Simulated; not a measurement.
# Simulated STM of 1T-SnSTe, 2 layers, AA, part 3 of 3

Aim: Tersoff-Hamann images and vacuum spectra of 1T-SnSTe, 2 layers, AA.

Plane-wave DFT, PBE-D3(BJ), built-in PAW (the session's first sound run).

So far. Step 2 (Relaxing the slab): The lattice constant a goes from 3.742 to 3.852 Å.

### Step 3. Band densities for the images (continued)

Level of this step: plane-wave DFT, PBE-D3(BJ), built-in PAW; Tersoff-Hamann images.

Band density in the ca plane at fractional y = 0.000, with atoms of Sn within 0.2 Å of it.

Values in Å⁻³, 6 rows by 16 columns, each cell a mean:
```
0.00 0.00 0.00 0.00 0.01 0.02 0.04 0.04 0.02 0.01 0.01 0.02 0.04 0.04 0.02 0.01
0.00 0.00 0.00 0.00 0.03 0.08 0.07 0.03 0.03 0.02 0.02 0.07 0.08 0.03 0.03 0.03
0.00 0.00 0.00 0.01 0.06 0.14 0.09 0.02 0.05 0.05 0.04 0.12 0.11 0.03 0.04 0.06
0.00 0.00 0.00 0.01 0.05 0.13 0.09 0.02 0.05 0.04 0.03 0.11 0.10 0.03 0.04 0.05
0.00 0.00 0.00 0.00 0.02 0.06 0.06 0.03 0.03 0.02 0.02 0.05 0.06 0.03 0.02 0.02
0.00 0.00 0.00 0.00 0.01 0.02 0.03 0.05 0.02 0.01 0.01 0.01 0.03 0.05 0.02 0.01
```
Columns run along c (16.0 Å, from fractional 0.12 to 0.72 of the cell), rows up along a (3.9 Å). Atoms in or near the plane, at fractional coordinates: Sn at (0.39, 0.00), Sn at (0.63, 0.00).

By hand: a state at energy E under a flat barrier decays with κ = 0.512 √(barrier in eV) Å⁻¹. For the window at +1 V the mean barrier is 5.49 − (+0.50) = 4.99 eV, so κ = 1.14 Å⁻¹ for states at the zone centre; the fit gives 1.28 Å⁻¹. It is larger, as for states with momentum along the surface, which decay faster.

Over the biases and setpoints the corrugation runs from 0.18 to 0.38 Å.

### Step 4. Varying the input

A run with a changed input: it repeats the earlier run that gave the images with kpoints.mp_grid.grid from [18, 18, 1] to [5, 5, 1]; its output block differs too.

The input, input.yaml:

```yaml
crystal:
  lattice:
    - [3.8521342431, 0.0, 0.0]
    - [-1.9260671216, 3.3360461133, 0.0]
    - [0.0, 0.0, 26.5558714174]
  atoms:
    - { symbol: Te, position: [0.6666666667, 0.3333333333, 0.3200798749] }
    - { symbol: Sn, position: [0.0, 0.0, 0.3911602761] }
    - { symbol: S, position: [0.3333333333, 0.6666666667, 0.4454784965] }
    - { symbol: Te, position: [0.6666666667, 0.3333333333, 0.5543707944] }
    - { symbol: Sn, position: [0.0, 0.0, 0.6260521874] }
    - { symbol: S, position: [0.3333333333, 0.6666666667, 0.6799201251] }
kpoints:
  mp_grid: { grid: [5, 5, 1] }
hamiltonian:
  xc: pbe
  dispersion: d3bj
scf:
  occupations: { method: fermi_dirac, width: 0.05 }
  convergence: { dr2_threshold: 1.0e-09 }
  n_extra_bands: 13
efield:
  axis: 3
  dipole_correction: true
  ramp_position: 0.97
  ramp_width: 0.06
output:
  band_densities: [{ e_range: [-1.5, 0] }, { e_range: [0, 1.5] }]
  write_potential: true
  write_density: true
  volumetric_format: npy
```

Started as:

```sh
$ dft run input.yaml --threads 2 --pin off --max-ram 3072MiB --backend cpu --events-out ev --progress --plain --runs-dir out
```

Numbers of over 12 decimals in the logs are rounded to 6 here.

Log:

```text
[...]
Crystal: 6 atoms, lattice volume = 341.267 Å³
Basis set: ecut = 420 eV, 6689 PW (Γ)
Bands: 49, of which v1, the nominal top of the filled ones, is band 36 counted from 1 (35 counted from 0)
Symmetry: 6 space group operations
[...]
k-points: 5 of 25 (time reversal used)
[...]
SCF iter   1: F=—  HF=-27815.222275 eV  |F-HF|=—  |Δ(HF+E_count)|=         —  Δρ=3.36e-3  dr2=1.48e0  ethr=1.77e-3  p=-0.112 e·Å  D=-5.91e-2 V/Å  ΔV_dip=1.57 eV  dr2_dipole=8.91e-1  V_vac-E_F(+/−)=5.91/4.34 eV  ⟨swp⟩=8.8  Hψ=1187  notcnv=0  defer=12
[...]
SCF iter  10: F=-27815.175506 eV  HF=-27815.175506 eV  |F-HF|=1.06e-10  |Δ(HF+E_count)|=   1.38e-9  Δρ=1.71e-7  dr2=1.45e-10  ethr=1.39e-12  p=-0.057 e·Å  D=-3.04e-2 V/Å  ΔV_dip=0.81 eV  dr2_dipole=1.80e-11  V_vac-E_F(+/−)=5.62/4.81 eV  ⟨swp⟩=14.8  Hψ=991  notcnv=0
SCF 1 converged in 10 iterations: F = -27815.175506 eV  dr2 = 1.45e-10
[...]
SCF converged after 10 iterations
Free energy (F): -27815.175506 eV
[...]
Internal energy: -27815.152057 eV  (E = F + TS)
E sigma→0 (E₀):  -27815.163782 eV
Entropy (-TS):   -0.023449 eV (-3.908 meV/atom)
Fermi energy:    1.269712 eV
Dipole field:    D = -0.030436 V/Å  (p = -0.057402 e·Å, saw-weighted, corrected)
Work function:   Φ+ = 5.6171 eV   Φ− = 4.8088 eV
[...]
--- Band table (eV; the first three rows and the last of 5) ---
  k-point 0: bands = [... 32 lower, 1.5114, 1.5114, 1.5780, 1.5780, 1.6432, 2.4108, 4.2568, 4.5453, ... 9 higher]
  k-point 1: bands = [... 32 lower, -0.5599, 0.2558, 1.0570, 1.2106, 2.2437, 2.6164, 4.2539, 4.7149, ... 9 higher]
  k-point 2: bands = [... 32 lower, -0.4723, -0.1397, 0.5099, 0.7580, 1.1555, 1.5419, 4.4103, 4.7124, ... 9 higher]
  k-point 4: bands = [... 32 lower, -0.7892, -0.5087, -0.1748, 0.1443, 1.7348, 2.0044, 4.9210, 5.1786, ... 9 higher]
--- Band densities, each state counted as filled ---
  window                                       electrons  max residual (eV)  cut levels
  e_range: [-1.5, 0]                            5.360000             5.5e-6           0
  e_range: [0, 1.5]                             3.840000             4.3e-5           0
```

The job ended after 1.8 s (2 threads of AMD EPYC 9R45, shared host; peak memory 0.63 GiB).

```
                                      quantity  this run  earlier run  difference
                work function, upper face (eV)     5.617        5.490        0.13
                work function, lower face (eV)     4.809        4.727       0.082
                 dipole along the normal (e·Å)  -0.05740     -0.05419     -0.0032
                decay constant at -1.5 V (Å⁻¹)     1.441        1.423       0.018
corrugation at -1.5 V, setpoint from 3.5 Å (Å)    0.3610       0.3756      -0.015
                decay constant at +1.5 V (Å⁻¹)     1.205        1.179       0.026
corrugation at +1.5 V, setpoint from 3.5 Å (Å)    0.2093       0.2013      0.0080
```

What moves beyond 0.01 in its unit (for the dipole 0.5 % and 5e-5 e·Å, for corrugations under 0.1 Å a tenth of their size): work function, upper face (+0.127 eV), dipole along the normal (-0.00322 e·Å), work function, lower face (+0.082 eV), decay constant at +1.5 V (+0.0261 Å⁻¹) and decay constant at -1.5 V (+0.018 Å⁻¹), among others.

The change shows in the results, which are not taken further.

### Step 5. A changed input

An input spoilt on purpose, to show how the run answers: it repeats the earlier run that gave the images with efield.ramp_position from 0.97 to 0.475, and scf.max_iter set to 100; its output block differs too.

Changes to input.yaml since step 4:

```diff
@@ -13,3 +13,3 @@
 kpoints:
-  mp_grid: { grid: [5, 5, 1] }
+  mp_grid: { grid: [18, 18, 1] }
 hamiltonian:
@@ -21,2 +21,3 @@
   n_extra_bands: 13
+  max_iter: 100
 efield:
@@ -24,3 +25,3 @@
   dipole_correction: true
-  ramp_position: 0.97
+  ramp_position: 0.475
   ramp_width: 0.06
```

Log:

```text
[...]
Crystal: 6 atoms, lattice volume = 341.267 Å³
Basis set: ecut = 420 eV, 6689 PW (Γ)
Bands: 49, of which v1, the nominal top of the filled ones, is band 36 counted from 1 (35 counted from 0)
Symmetry: 6 space group operations
[...]
k-points: 37 of 324 (time reversal used)
[...]
SCF iter   1: F=—  HF=-30895.803103 eV  |F-HF|=—  |Δ(HF+E_count)|=         —  Δρ=7.00e-1  dr2=3.03e4  ethr=1.77e-3  p=-10.878 e·Å  D=-5.77e0 V/Å  ΔV_dip=153.17 eV  dr2_dipole=1.46e5  V_vac-E_F(+/−)=104.31/-29.62 eV  ⟨swp⟩=37.5  Hψ=35993  notcnv=0  defer=248
[...]
SCF iter   4: F=—  HF=-75021.776204 eV  |F-HF|=—  |Δ(HF+E_count)|=    4.16e4  Δρ=6.85e-1  dr2=3.89e4  ethr=1.77e-3  p=94.056 e·Å  D=4.99e1 V/Å  ΔV_dip=-1324.38 eV  dr2_dipole=1.87e5  V_vac-E_F(+/−)=-19.56/1309.71 eV  ⟨swp⟩=46.0  Hψ=63863  notcnv=349  defer=434
WARN: SCF iteration 4: the Harris–Foulkes energy stands at -7.5022e4 eV, against -30895.8031 eV at iteration 1 (that of least residual so far), and has stood under the runaway watch's bar for 3 iterations running; the SCF is not ended for it (`scf.max_iter` in the input reference has the rule and what to try)
SCF iter   5: F=—  HF=-44932.465189 eV  |F-HF|=—  |Δ(HF+E_count)|=    3.01e4  Δρ=6.74e-1  dr2=3.78e4  ethr=1.77e-3  p=37.264 e·Å  D=1.98e1 V/Å  ΔV_dip=-524.71 eV  dr2_dipole=1.49e5  V_vac-E_F(+/−)=-13.99/520.53 eV  ⟨swp⟩=44.8  Hψ=46761  notcnv=30  defer=381
[...]
SCF iter  30: F=-27812.399287 eV  HF=-27812.399287 eV  |F-HF|=1.09e-11  |Δ(HF+E_count)|=  8.33e-10  Δρ=2.54e-7  dr2=3.85e-10  ethr=1.39e-12  p=-1.008 e·Å  D=-5.35e-1 V/Å  ΔV_dip=14.20 eV  dr2_dipole=1.28e-10  V_vac-E_F(+/−)=-2.47/-1.25 eV  ⟨swp⟩=22.0  Hψ=11400  notcnv=0
WARN: efield: at this solve's end the planar-averaged density reaches 1.20e0 e/Å³ inside the ramp window [0.4373, 0.5727] (bound 1e-5 e/Å³); the window's nearer edge stands 0.00 Å from this solve's nearest atom along the axis. Its work functions, free energy, forces, stress, dipole, levels and responses can be off, and this figure does not tell by how much. The cell may have no vacuum along `efield.axis`. A short vacuum, a low `basis.ecutwfc` or `basis.ecutrho_ratio` and negative occupations (`scf.occupations.method`) can put density there. See the manual's quickstart, § The vacuum guard
SCF 1 converged in 30 iterations: F = -27812.399287 eV  dr2 = 3.85e-10
[...]
SCF converged after 30 iterations
Free energy (F): -27812.399287 eV
[...]
Internal energy: -27812.381302 eV  (E = F + TS)
E sigma→0 (E₀):  -27812.390294 eV
Entropy (-TS):   -0.017985 eV (-2.997 meV/atom)
Fermi energy:    1.175283 eV
Dipole field:    D = -0.534638 V/Å  (p = -1.008305 e·Å, saw-weighted, corrected)
Work function:   Φ+ = -2.4693 eV (in doubt: plateau slope 1.5e1 eV/Å)   Φ− = -1.2540 eV (in doubt: plateau slope 9.8e0 eV/Å)
[...]
Vacuum region:   at the solve's end the planar-averaged density reaches 1.20e0 e/Å³ inside the ramp window [0.4373, 0.5727] (bound 1e-5 e/Å³)
[...]
--- Band table (eV; the first three rows and the last of 37) ---
  k-point 0: bands = [... 32 lower, 0.8432, 0.8432, 1.5684, 1.5684, 1.6942, 2.6497, 4.0952, 4.5839, ... 9 higher]
  k-point 1: bands = [... 32 lower, 0.5822, 0.8056, 1.2736, 1.5378, 1.8932, 2.7691, 4.1610, 4.7119, ... 9 higher]
  k-point 2: bands = [... 32 lower, 0.3035, 0.6930, 0.7014, 1.4540, 2.1959, 2.9229, 4.1319, 4.7951, ... 9 higher]
  k-point 36: bands = [... 32 lower, -1.2095, -0.5699, 0.0143, 0.3342, 1.2696, 2.3745, 4.5626, 5.4354, ... 9 higher]
--- Band densities, each state counted as filled ---
  window                                       electrons  max residual (eV)  cut levels
  e_range: [-1.5, 0]                            5.944444             4.1e-6           0
  e_range: [0, 1.5]                             3.327160             3.7e-4           0
```

Run time: 81 s. Hardware: 2 threads; peak memory 1 GiB; 2.7 min of CPU time.

```csv
quantity,this run,earlier run,difference
"work function, upper face (eV)",-2.469,5.490,-8.0
"work function, lower face (eV)",-1.254,4.727,-6.0
dipole along the normal (e·Å),-1.008,-0.05419,-0.95
```

What moves beyond 0.01 in its unit (for the dipole 0.5 % and 5e-5 e·Å): dipole along the normal (-0.954 e·Å), work function, upper face (-7.96 eV) and work function, lower face (-5.98 eV).

With the ramp this near the atoms the program warns of density in it; these numbers are not the system's.

### Step 6. Summary of results

- work function: 5.49 eV
- filled states, sample bias -1 V, setpoint the mean density at 3.5 Å: corrugation 0.18 Å, highest over S
- filled states, sample bias -1.5 V, setpoint the mean density at 3.5 Å: corrugation 0.38 Å, highest over S
- filled states, sample bias -2.5 V, setpoint the mean density at 3.5 Å: corrugation 0.36 Å, highest over S
- empty states, sample bias +1 V, setpoint the mean density at 3.5 Å: corrugation 0.20 Å, highest over S
- empty states, sample bias +1.5 V, setpoint the mean density at 3.5 Å: corrugation 0.20 Å, highest over S
- empty states, sample bias +2.5 V, setpoint the mean density at 3.5 Å: corrugation 0.20 Å, highest over S

The bright spots lie over S in the filled states and over S in the empty states, with corrugations from 0.18 to 0.38 Å. Between 3 and 5 Å the density falls as exp(−2κz) with κ from 1.18 to 1.44 Å⁻¹, so the current drops by a factor of 11 to 18 per ångström. The Tersoff-Hamann model takes an s-wave tip and leaves out forces between tip and sample. Spin-orbit coupling is left out, which matters for the bands of elements this heavy.

[Logs are printed without paths, hosts, clocks, repeated set-up lines and the standing remarks that a program may print on its own settings, such as how far it seeks lower states.]

[Hosts, paths, dates, database ids (printed as entryN), source tags and the programs' standing remarks are cut or masked in the printed files.]
